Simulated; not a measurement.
# Ni(111) / 4 layers graphene / Ni(111) under bias, part 2 of 3

How much leaks through the barrier in Ni(111) / 4 layers graphene / Ni(111)?

unnamed code; plane-wave DFT, PBE+D3(BJ), PAW files, collinear spin; relaxation of a short slab with its lowest layers held; PAW set soft_1 (the session's first sound run).

So far. Step 2 (Relaxation of a short slab): The largest force component on a free atom ends at 0.024 eV/Å, under the tolerance of 0.03, after 4 steps.

## Step 3: Current against voltage

Bulk layers are now laid under and over the relaxed middle, so that the leads repeat exactly. The density is solved on a 9×9 mesh with one point along the slab's normal, since vacuum closes the cell; the transmission takes a finer 24×24 mesh, because tunnelling weighs small parts of the zone. The current is taken at 300 K, and the energy step of 0.036 eV resolves that Fermi function; the density is filled with the wider smearing of 0.1 eV, which the coarser mesh needs. The outer part of each lead acts as a reservoir.

m

This step: plane-wave DFT, PBE, PAW files, collinear spin; density and current solved under bias between two reservoirs (Landauer), middle relaxed in a short slab, bulk layers laid on; PAW set soft_1.

System of this step: Ni(111) / 4 layers graphene / Ni(111). The cell holds 35 atoms: 27 Ni and 8 C. Cell: a = 2.492 Å, b = 2.492 Å, c = 79.086 Å, α = 90.0°, β = 90.0°, γ = 120.0°. It derives from C and Ni. Regions: left lead, 14 atoms (14 Ni); barrier, 8 atoms (8 C); right lead, 13 atoms (13 Ni). Vacuum lies along c.

Contents of input.yaml:

```yaml
crystal:
  lattice:
    - [2.4918442969, 0.0, 0.0]
    - [-1.2459221485, 2.1580004634, 0.0]
    - [0.0, 0.0, 79.0862685469]
  atoms:
    - { symbol: Ni, position: [0.6666666667, 0.3333333333, 0.0885109404], spin: 1.0 }
    - { symbol: Ni, position: [0.0, 0.0, 0.1142370542], spin: 1.0 }
    - { symbol: Ni, position: [0.3333333333, 0.6666666667, 0.1399631681], spin: 1.0 }
    - { symbol: Ni, position: [0.6666666667, 0.3333333333, 0.1656892819], spin: 1.0 }
    - { symbol: Ni, position: [0.0, 0.0, 0.1914153958], spin: 1.0 }
    - { symbol: Ni, position: [0.3333333333, 0.6666666667, 0.2171415096], spin: 1.0 }
    - { symbol: Ni, position: [0.6666666667, 0.3333333333, 0.2428676235], spin: 1.0 }
    - { symbol: Ni, position: [0.0, 0.0, 0.2685937373], spin: 1.0 }
    - { symbol: Ni, position: [0.3333333333, 0.6666666667, 0.2943198512], spin: 1.0 }
    - { symbol: Ni, position: [0.6666666667, 0.3333333333, 0.320045965], spin: 1.0 }
    - { symbol: Ni, position: [0.0, 0.0, 0.3457720789], spin: 1.0 }
    - { symbol: Ni, position: [0.3333333333, 0.6666666667, 0.3714981927], spin: 1.0 }
    - { symbol: Ni, position: [0.6666666667, 0.3333333333, 0.3966199476], spin: 1.0 }
    - { symbol: Ni, position: [0.0, 0.0, 0.4218160707], spin: 1.0 }
    - { symbol: C, position: [0.0, 0.0, 0.4484112005] }
    - { symbol: C, position: [0.3333333333, 0.6666666667, 0.448406209] }
    - { symbol: C, position: [0.0, 0.0, 0.4911819195] }
    - { symbol: C, position: [0.6666666667, 0.3333333333, 0.4911730656] }
    - { symbol: C, position: [0.0, 0.0, 0.5344008354] }
    - { symbol: C, position: [0.3333333333, 0.6666666667, 0.5344091478] }
    - { symbol: C, position: [0.0, 0.0, 0.5767558525] }
    - { symbol: C, position: [0.6666666667, 0.3333333333, 0.5767650365] }
    - { symbol: Ni, position: [0.0, 0.0, 0.6033352452], spin: 1.0 }
    - { symbol: Ni, position: [0.3333333333, 0.6666666667, 0.6285018073], spin: 1.0 }
    - { symbol: Ni, position: [0.6666666667, 0.3333333333, 0.6542279211], spin: 1.0 }
    - { symbol: Ni, position: [0.0, 0.0, 0.679954035], spin: 1.0 }
    - { symbol: Ni, position: [0.3333333333, 0.6666666667, 0.7056801488], spin: 1.0 }
    - { symbol: Ni, position: [0.6666666667, 0.3333333333, 0.7314062627], spin: 1.0 }
    - { symbol: Ni, position: [0.0, 0.0, 0.7571323765], spin: 1.0 }
    - { symbol: Ni, position: [0.3333333333, 0.6666666667, 0.7828584904], spin: 1.0 }
    - { symbol: Ni, position: [0.6666666667, 0.3333333333, 0.8085846042], spin: 1.0 }
    - { symbol: Ni, position: [0.0, 0.0, 0.8343107181], spin: 1.0 }
    - { symbol: Ni, position: [0.3333333333, 0.6666666667, 0.8600368319], spin: 1.0 }
    - { symbol: Ni, position: [0.6666666667, 0.3333333333, 0.8857629458], spin: 1.0 }
    - { symbol: Ni, position: [0.0, 0.0, 0.9114890596], spin: 1.0 }
magnetization:
  spin_polarized: true
kpoints:
  mp_grid: { grid: [9, 9, 1] }
hamiltonian:
  xc: pbe
  pseudopotentials: { kind: paw, paw: { folder: soft_1 } }
scf:
  occupations: { method: fermi_dirac, width: 0.1 }
  max_iter: 80
output:
  current_voltage:
    leads: [[4, 5], [29, 30]]
    bias: [0.25, 0.5, 1.0]
    kmesh: [24, 24]
    de: 0.036
    electrode_ends: [13, 22]
  write_potential: true
  write_density: true
  volumetric_format: npy
  elf: true
```

Command:

```sh
> dft run input.yaml --threads 4 --pin off --max-ram 15360MiB --backend cpu --events-out ev --progress --plain --runs-dir out
```

Numbers of over 12 decimals in the logs are rounded to 6 here.

The program printed:

```text
[...]
Crystal: 35 atoms, lattice volume = 425.279 Å³
Basis set: ecut = 420 eV, 8011 PW (Γ)
Bands: 327, of which v1, the nominal top of the filled ones, is band 259 counted from 1 (258 counted from 0)
Symmetry: 6 space group operations
[...]
k-points: 12 of 81 (time reversal used)
[...]
Starting moments: Σ|m| = 27 μB on 27 of 35 sites
[...]
SCF iter   1: F=—  HF=-159661.684844 eV  |F-HF|=—  |Δ(HF+E_count)|=         —  Δρ=4.56e-2 (↑3.91e-2 ↓4.56e-2)  dr2=3.27e1  dr2_m=3.28e-1  M=23.164 μB ∫|m|=24.535 μB  β_m=0.30  ethr=3.10e-3  ⟨swp⟩=6.3  Hψ=30619  notcnv=0  defer=245
[...]
SCF iter  19: F=-159678.057799 eV  HF=-159678.057799 eV  |F-HF|=9.59e-8  |Δ(HF+E_count)|=   1.25e-9  Δρ=1.07e-6 (↑5.81e-7 ↓1.07e-6)  dr2=9.56e-8  dr2_m=6.67e-10  M=15.745 μB ∫|m|=18.233 μB  ethr=1.93e-11  ⟨swp⟩=10.8  Hψ=35651  notcnv=0
SCF 1 converged in 19 iterations: F = -159678.057799 eV  dr2 = 9.56e-8
[...]
bias +0 V, iteration  1: dr2 2.67e-1 eV, mean Fermi level 12.9171 eV
bias +0 V, iteration  2: dr2 9.60e-2 eV, mean Fermi level 12.9178 eV
bias +0 V, iteration  3: dr2 1.39e-2 eV, mean Fermi level 12.9160 eV
bias +0 V, iteration  4: dr2 2.86e-2 eV, mean Fermi level 12.9191 eV
bias +0 V, iteration  5: dr2 4.80e-2 eV, mean Fermi level 12.9163 eV
bias +0 V, iteration  6: dr2 4.13e-3 eV, mean Fermi level 12.9185 eV
bias +0 V, iteration  7: dr2 1.70e-3 eV, mean Fermi level 12.9173 eV
bias +0 V, iteration  8: dr2 8.14e-4 eV, mean Fermi level 12.9175 eV
bias +0 V, iteration  9: dr2 1.58e-3 eV, mean Fermi level 12.9169 eV
bias +0 V, iteration 10: dr2 9.16e-3 eV, mean Fermi level 12.9174 eV
bias +0 V, iteration 11: dr2 1.63e-3 eV, mean Fermi level 12.9158 eV
bias +0 V, iteration 12: dr2 1.90e-3 eV, mean Fermi level 12.9170 eV
bias +0 V, iteration 13: dr2 1.64e-4 eV, mean Fermi level 12.9167 eV
bias +0 V, iteration 14: dr2 5.46e-5 eV, mean Fermi level 12.9170 eV
bias +0 V, iteration 15: dr2 2.99e-5 eV, mean Fermi level 12.9170 eV
bias +0 V, iteration 16: dr2 2.22e-5 eV, mean Fermi level 12.9170 eV
bias +0 V, iteration 17: dr2 7.50e-6 eV, mean Fermi level 12.9170 eV
bias +0 V, iteration 18: dr2 1.32e-6 eV, mean Fermi level 12.9169 eV
bias +0 V, iteration 19: dr2 8.67e-7 eV, mean Fermi level 12.9170 eV
bias +0 V, iteration 20: dr2 1.09e-6 eV, mean Fermi level 12.9170 eV
bias +0 V, iteration 21: dr2 3.36e-7 eV, mean Fermi level 12.9169 eV
bias +0 V, iteration 22: dr2 2.79e-7 eV, mean Fermi level 12.9170 eV
bias +0 V, iteration 23: dr2 3.30e-8 eV, mean Fermi level 12.9170 eV
bias +0.25 V, iteration  1: dr2 1.41e3 eV, mean Fermi level 12.9100 eV
bias +0.25 V, iteration  2: dr2 7.07e2 eV, mean Fermi level 12.9128 eV
bias +0.25 V, iteration  3: dr2 1.04e1 eV, mean Fermi level 12.9156 eV
bias +0.25 V, iteration  4: dr2 8.10e0 eV, mean Fermi level 12.9071 eV
bias +0.25 V, iteration  5: dr2 6.70e-1 eV, mean Fermi level 12.9180 eV
bias +0.25 V, iteration  6: dr2 3.38e-1 eV, mean Fermi level 12.9162 eV
bias +0.25 V, iteration  7: dr2 1.48e-1 eV, mean Fermi level 12.9159 eV
bias +0.25 V, iteration  8: dr2 1.70e-1 eV, mean Fermi level 12.9167 eV
bias +0.25 V, iteration  9: dr2 2.24e-1 eV, mean Fermi level 12.9161 eV
bias +0.25 V, iteration 10: dr2 3.96e-3 eV, mean Fermi level 12.9165 eV
bias +0.25 V, iteration 11: dr2 8.91e-3 eV, mean Fermi level 12.9164 eV
bias +0.25 V, iteration 12: dr2 2.32e-3 eV, mean Fermi level 12.9163 eV
bias +0.25 V, iteration 13: dr2 2.24e-3 eV, mean Fermi level 12.9166 eV
bias +0.25 V, iteration 14: dr2 5.58e-4 eV, mean Fermi level 12.9164 eV
bias +0.25 V, iteration 15: dr2 3.91e-4 eV, mean Fermi level 12.9165 eV
bias +0.25 V, iteration 16: dr2 5.82e-4 eV, mean Fermi level 12.9164 eV
bias +0.25 V, iteration 17: dr2 2.57e-4 eV, mean Fermi level 12.9165 eV
[...]
bias +1 V, iteration 11: dr2 2.77e-5 eV, mean Fermi level 12.9321 eV
bias +1 V, iteration 12: dr2 1.15e-5 eV, mean Fermi level 12.9322 eV
bias +1 V, iteration 13: dr2 2.45e-6 eV, mean Fermi level 12.9321 eV
bias +1 V, iteration 14: dr2 1.78e-6 eV, mean Fermi level 12.9321 eV
bias +1 V, iteration 15: dr2 4.93e-7 eV, mean Fermi level 12.9321 eV
bias +1 V, iteration 16: dr2 6.80e-7 eV, mean Fermi level 12.9321 eV
bias +1 V, iteration 17: dr2 4.84e-7 eV, mean Fermi level 12.9321 eV
bias +1 V, iteration 18: dr2 1.63e-7 eV, mean Fermi level 12.9321 eV
bias +1 V, iteration 19: dr2 1.08e-6 eV, mean Fermi level 12.9321 eV
bias +1 V, iteration 20: dr2 1.14e-7 eV, mean Fermi level 12.9321 eV
bias +1 V, iteration 21: dr2 1.31e-7 eV, mean Fermi level 12.9321 eV
bias +1 V, iteration 22: dr2 2.52e-8 eV, mean Fermi level 12.9321 eV
transmission: 574 of 5734 steps passed
transmission: 1150 of 5734 steps passed
[...]
transmission: 5734 of 5734 steps passed
[...]
SCF converged after 19 iterations
Magnetization: 15.7454 μB (266.8727 up, 251.1273 down)
Absolute magnetization: 18.2612 μB (∫|ρ↑−ρ↓|, with the PAW one-centre terms)
[...]
Per-site moments (μB) at R_I (Å): [(0.676987, 1.027886), (0.670646, 1.027886), (0.627895, 1.027886), (0.616514, 1.027886), (0.616577, 1.027886), (0.620881, 1.027886), (0.620217, 1.027886), (0.624156, 1.027886), (0.622568, 1.027886), (0.620605, 1.027886), (0.615951, 1.027886), (0.602525, 1.011852), (0.586568, 1.011852), (0.530332, 0.867615), (-0.011773, 0.593450), (0.021337, 0.593450), (0.000346561, 0.593450), (7.3234 [...]
Free energy (F): -159678.057799 eV
[...]
Internal energy: -159676.573789 eV  (E = F + TS)
E sigma→0 (E₀):  -159677.315794 eV
Entropy (-TS):   -1.484010 eV (-42.400 meV/atom)
Fermi energy:    12.914242 eV
[...]
--- Band table (eV; the first three rows and the last of 24) ---
  k-point 0 ↑: bands = [... 255 lower, 11.7966, 11.8420, 11.8420, 11.9091, 11.9091, 11.9513, 11.9513, 12.0298, ... 64 higher]
  k-point 1 ↑: bands = [... 255 lower, 11.8147, 11.8423, 11.8458, 11.8802, 11.9152, 11.9360, 11.9735, 11.9998, ... 64 higher]
  k-point 2 ↑: bands = [... 255 lower, 11.9263, 11.9548, 11.9697, 11.9911, 12.0201, 12.0741, 12.0776, 12.1092, ... 64 higher]
  k-point 11 ↓: bands = [... 255 lower, 13.0351, 13.0379, 13.0384, 13.0559, 13.1542, 13.1575, 13.5679, 13.6159, ... 64 higher]
--- Current–voltage curve ---
  leads      : [4, 5] from 7.00 to 29.38 and [29, 30] from 49.71 to 72.09 Å, reservoirs outside 21.24 and 57.84
  electrodes : end at 33.36 and 47.72 Å
  density    : 354 bands, filled at a thermal energy of 1.000e-1 eV; current at 300 K
  bias (V)   current (A)   every other point   every other energy   edges, levels   drop (V)   electrons moved   misfit (meV)   iterations
        +0      0.0000e0            0.0000e0             0.0000e0        0.0000e0     +0.000            0.00e0           26.0   23
     +0.25    7.0488e-10          6.0584e-10           6.9426e-10      5.0597e-10     +0.250           1.16e-3           26.1   28
      +0.5    7.6239e-10          7.7149e-10           7.6330e-10      9.0909e-10     +0.499           1.84e-3           26.2   17
        +1     1.5200e-9           1.5048e-9            1.5169e-9       2.8276e-9     +0.999           3.16e-3           26.5   22
  At 0 V the conductance is 6.4620e-9 S, 1.2017e11 S/m².
  At 0.25, 0.5, 1 V, more electrons lie in bound states, which couple to no lead and are filled by their side, than have moved since 0 V: before a thin film that holds them the field can be low. See output.current_voltage.electrode_ends.
```

Elapsed: 74 min, on 4 threads of Arm Neoverse V1, shared host; peak memory 6 GiB.

This step gave:

| Quantity | Value |
| --- | --- |
| free energy | -159678.0578 eV |
| energy at zero smearing | -159677.3158 eV |
| Fermi energy | 12.91 eV |
| total moment | 15.75 μB |
| absolute magnetization | 18.26 μB |
| conductance at 0 V | 1.20e11 S/m² |
| conductance at 0 V per cell | 8.34e-5 G₀ |
| current at 0.25 V | 7.05e-10 A |
| voltage drop at 0.25 V | 0.2497 V |
| current at 0.5 V | 7.62e-10 A |
| voltage drop at 0.5 V | 0.4995 V |
| current at 1 V | 1.52e-9 A |
| voltage drop at 1 V | 0.9991 V |
| cell area | 5.377 Å² |
| I/V at the lowest positive bias, per cell | 3.64e-5 G₀ |

Cell area 5.377 Å². The current through one cell by bias:

```csv
bias (V),I (nA),current ampere up (nA),current_ampere down (nA)
0.000,0,0,0
0.250,0.705,0.147,0.558
0.500,0.762,0.312,0.451
1.000,1.52,0.684,0.836
```

Curves for up to five of the biases; the window between the two Fermi levels is ±V/2. Transmission per spin, zone mean, spin up against energy, zero at the mean Fermi level; read off at these points:

```csv
energy (eV),0 V,0.25 V,0.5 V,1 V
-0.792,-,-,-,1.2e-5
-0.720,-,-,-,1.4e-5
-0.648,-,-,-,1.2e-5
-0.540,-,-,1.6e-5,1.5e-5
-0.468,-,-,1.8e-5,1.8e-5
-0.396,-,1.7e-5,1.8e-5,1.6e-5
-0.324,-,1.8e-5,1.8e-5,1.8e-5
-0.252,1.7e-5,1.5e-5,1.7e-5,1.9e-5
-0.144,1.6e-5,1.5e-5,1.5e-5,2.0e-5
-0.072,1.5e-5,1.5e-5,1.5e-5,2.1e-5
0.000,1.6e-5,1.5e-5,1.5e-5,2.1e-5
0.072,2.0e-5,1.5e-5,1.5e-5,2.1e-5
0.144,1.9e-5,1.5e-5,1.5e-5,1.4e-5
0.252,1.9e-5,1.9e-5,1.5e-5,1.6e-5
0.324,-,1.8e-5,1.9e-5,1.6e-5
0.396,-,1.8e-5,1.9e-5,1.6e-5
0.468,-,-,1.9e-5,1.6e-5
0.540,-,-,1.9e-5,2.0e-5
0.648,-,-,-,2.3e-5
0.720,-,-,-,2.4e-5
0.792,-,-,-,2.5e-5
```

Curves for up to five of the biases; the window between the two Fermi levels is ±V/2. Table of transmission per spin, zone mean, spin down by energy, zero at the mean Fermi level; read off at these points:

```csv
energy (eV),0 V,0.25 V,0.5 V,1 V
-0.792,-,-,-,6.5e-6
-0.720,-,-,-,4.2e-6
-0.648,-,-,-,5.3e-6
-0.540,-,-,1.1e-5,1.2e-5
-0.468,-,-,1.1e-5,1.8e-5
-0.396,-,1.4e-5,1.1e-5,4.8e-5
-0.324,-,1.3e-5,1.4e-5,3.6e-5
-0.252,1.5e-5,1.6e-5,1.8e-5,3.3e-5
-0.144,3.7e-5,2.0e-5,4.2e-5,1.5e-5
-0.072,3.7e-5,2.1e-5,2.8e-5,1.3e-5
0.000,1.2e-4,4.4e-5,2.5e-5,1.5e-5
0.072,2.1e-4,8.7e-5,2.6e-5,1.5e-5
0.108,0.00130,1.1e-4,2.1e-5,1.5e-5
0.144,2.0e-4,1.0e-4,1.8e-5,1.5e-5
0.180,0.00310,5.7e-5,1.8e-5,1.8e-5
0.252,3.6e-4,3.2e-5,1.9e-5,1.7e-5
0.324,-,2.0e-5,2.0e-5,1.7e-5
0.396,-,2.0e-5,2.0e-5,1.9e-5
0.468,-,-,2.2e-5,2.0e-5
0.540,-,-,2.3e-5,2.1e-5
0.648,-,-,-,2.8e-5
0.720,-,-,-,3.8e-5
0.792,-,-,-,2.9e-5
```

Table of open channels of the leads at 0 V, zone mean by energy, zero at the Fermi level:

```csv
energy (eV),channels left up,channels_left down,channels right up,channels_right down
-0.288,0.536,1.57,0.536,1.57
-0.252,0.557,1.58,0.557,1.58
-0.216,0.578,1.43,0.578,1.43
-0.180,0.578,1.53,0.578,1.51
-0.144,0.578,1.56,0.578,1.56
-0.108,0.599,1.70,0.599,1.70
-0.072,0.599,1.67,0.599,1.65
-0.036,0.620,1.71,0.620,1.71
0.000,0.630,1.78,0.630,1.78
0.036,0.651,1.73,0.651,1.73
0.072,0.651,1.80,0.651,1.80
0.108,0.651,1.98,0.651,1.98
0.144,0.651,1.93,0.651,1.93
0.180,0.641,1.58,0.641,1.58
0.216,0.661,1.30,0.661,1.30
0.252,0.661,1.09,0.661,1.09
0.288,0.661,1.09,0.661,1.09
```

Hartree potential energy less that at 0 V, planar mean against z:

```csv
z (Å),0.25 V (eV),0.5 V (eV),1 V (eV)
0.0,-8.0e-4,0.0057,0.0143
2.5,0.0576,0.123,0.249
5.0,0.113,0.234,0.471
7.5,0.125,0.256,0.515
10.0,0.125,0.256,0.515
12.5,0.125,0.256,0.515
15.0,0.125,0.256,0.515
17.5,0.125,0.256,0.515
20.0,0.124,0.256,0.515
22.5,0.125,0.256,0.515
25.0,0.124,0.256,0.515
27.5,0.124,0.256,0.515
30.0,0.125,0.256,0.515
32.5,0.125,0.257,0.518
35.0,0.118,0.242,0.491
37.5,0.0373,0.0178,0.00761
40.0,-0.0123,-0.102,-0.249
42.5,-0.0679,-0.190,-0.400
45.0,-0.116,-0.236,-0.472
47.5,-0.125,-0.244,-0.484
50.0,-0.126,-0.244,-0.485
52.5,-0.125,-0.244,-0.485
55.0,-0.125,-0.244,-0.485
57.5,-0.125,-0.244,-0.484
60.0,-0.125,-0.243,-0.484
62.5,-0.125,-0.244,-0.484
65.0,-0.125,-0.244,-0.485
67.5,-0.125,-0.244,-0.484
70.0,-0.125,-0.244,-0.484
72.5,-0.126,-0.245,-0.487
75.0,-0.0950,-0.183,-0.367
77.5,-0.0377,-0.0683,-0.135
```

Spin density in the ca plane at fractional y = 1.000, with atoms of Ni and C within 0.2 Å of it.

Ten even steps from '0' (0.0 e/Å³) to '9' (2.0 e/Å³), each cell a mean:
```
00000000000000000000000025200000000000000351
00000000000000000000000001000000000000000010
00000000000000000000000000000000000000000000
00000000000000000000000000000000000000000000
00000000000000000000000000000000000000000000
00000000000000000000000000000000000000000000
00000000000000000000000013100000000000000231
00000000000000000000000038300000000000001692
```
Columns run along c (16.0 Å, from fractional 0.49 to 0.69 of the cell), rows up along a (2.5 Å). Atoms in or near the plane, at fractional coordinates: C at (0.49, 0.00), C at (0.53, 0.00), C at (0.58, 0.00), Ni at (0.60, 0.00), Ni at (0.68, 0.00).

Valence density in the ca plane at fractional y = 1.000, with atoms of Ni and C within 0.2 Å of it. It is the smooth field of the valence electrons, not physical close to the nuclei.

Ten steps, logarithmic in the rise over the least value, from '0' (0 e/Å³) to '9' (49 e/Å³), each cell a mean:
```
15885100000000001278731233210000123210000023
13552101110001110145411123210000123210000012
01111011211012210111100122100000012210000012
00110012221112210001000112100000012110000011
01111011221112210011100112100000012110000012
12332101110011110123310122210000122210000012
14774100100000101267621223210000123210000023
16995100000000001379831233210000123210000123
```
Columns run along c (16.0 Å, from fractional 0.33 to 0.54 of the cell), rows up along a (2.5 Å). Atoms in or near the plane, at fractional coordinates: Ni at (0.35, 0.00), Ni at (0.42, 0.00), C at (0.45, 0.00), C at (0.49, 0.00), C at (0.53, 0.00).

Electrostatic potential energy in the ca plane at fractional y = 1.000, with atoms of Ni and C within 0.2 Å of it. With pseudopotentials it is smooth inside the atoms' cores, unlike the true potential.

Values in eV, 5 rows by 16 columns, each cell a mean:
```
 -1  -1  12  13  14  12   0  -2  -3 -20  15  13 -25   8  16  -9
  6   4   7   3   7   3   7   3   9   4  15  15   3  13  16   8
 12  12   4  -2   3  -2  12  11  10   6  15  15   5  14  16   9
  1  -2  10   8  10   7   2  -3   6  -3  15  14  -5  12  16   4
  1   2  13  14  15  13   1   2  -8 -26  15  12 -32   5  16 -14
```
Columns run along c (16.0 Å, from fractional 0.33 to 0.54 of the cell; values clipped at the 3rd and 97th percentile), rows up along a (2.5 Å). Atoms in or near the plane, at fractional coordinates: Ni at (0.35, 0.00), Ni at (0.42, 0.00), C at (0.45, 0.00), C at (0.49, 0.00), C at (0.53, 0.00).

The biased cycles converged, and the potential of a lead differs from one period to the next by at most 26 meV, within some hundredths of an eV as wanted.

By hand: at 1 V the transmission averages 2.0e-5 per spin between −V/2 and V/2, so I ≈ G0 T V = 7.748×10⁻⁵ S × 2.0e-5 × 1 V = 1.5e-9 A, against 1.5e-9 A from the program's sum.

## Step 4: Slope of the curve

l

This step: plane-wave DFT, PBE, PAW files, collinear spin; density and current solved under bias between two reservoirs (Landauer), differences of the sweep; PAW set soft_1.

The dI/dV by differences by bias:

```csv
bias (V),dI/dV by differences (G0 a cell)
0.125,3.6e-5
0.375,3.0e-6
0.750,2.0e-5
```

(Continued in part 3 of 3.)

[Logs are printed without paths, hosts, clocks, repeated set-up lines and the standing remarks that a program may print on its own settings, such as how far it seeks lower states.]

[Hosts, paths, dates, database ids (printed as entryN), source tags and the programs' standing remarks are cut or masked in the printed files.]
